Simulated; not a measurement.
Computed results, one entry a study.

```
Phonon-limited resistivity of Al(100) film of 5 layers
1.0
     2.78687    0.00000    0.00000
     0.00000    2.78687    0.00000
     0.00000    0.00000   40.00000
Al
5
Direct
  0.00000 0.00000 0.13405
  0.50000 0.50000 0.18610
  0.00000 0.00000 0.23875
  0.50000 0.50000 0.29140
  0.00000 0.00000 0.34345
# method: DFT PBE, scalar-relativistic, plane waves, PAW
# program: unnamed code
# settings of one run: cutoff 420 eV, 9×9×1 k-mesh, Methfessel-Paxton occupations, smearing width 0.2 eV, 12×12×1 scattering mesh, 3×3×1 q-mesh
# cost: 7 runs, 11 min in all on 4 threads of Arm Neoverse V1, shared host (the runs of this entry)
# notes: In doubt: the program doubts the meshes or the phonons of the coupling sums (in some of the runs), which bears on λ, Tc and transport values. Values taken over the cell’s volume include its vacuum. The program’s warnings: vibrations at or below zero. The resistivity is not converged: the component that moves most changes by 28 % between the two finest meshes at 300 K. The structure is a hand-built model. A finer rung stopped at an imaginary mode of its scattering step, so the stability of the lattice, and with it these numbers, is not settled. In the run quoted no mode is imaginary at the wavevectors of the 3×3×1 mesh; [rest of the remark cut]
# run: PBE, q 3×3×1, k 9×9×1, scattering 12×12×1
# coupling constant λ: 0.516
# log mean phonon energy ħω_log: 18.7 meV
# states at the Fermi level: 1.02 states/eV/spin/cell
# sheet resistance at 300 K: 32.9 Ω per square
# change between its two finest scattering meshes: λ 2 %, resistivity at 300 K 28 %
# time of that run: 4.6 min
```

[Logs are printed without paths, hosts, clocks, repeated set-up lines and the standing remarks that a program may print on its own settings, such as how far it seeks lower states.]

[Hosts, paths, dates, database ids (printed as entryN), source tags and the programs' standing remarks are cut or masked in the printed files.]
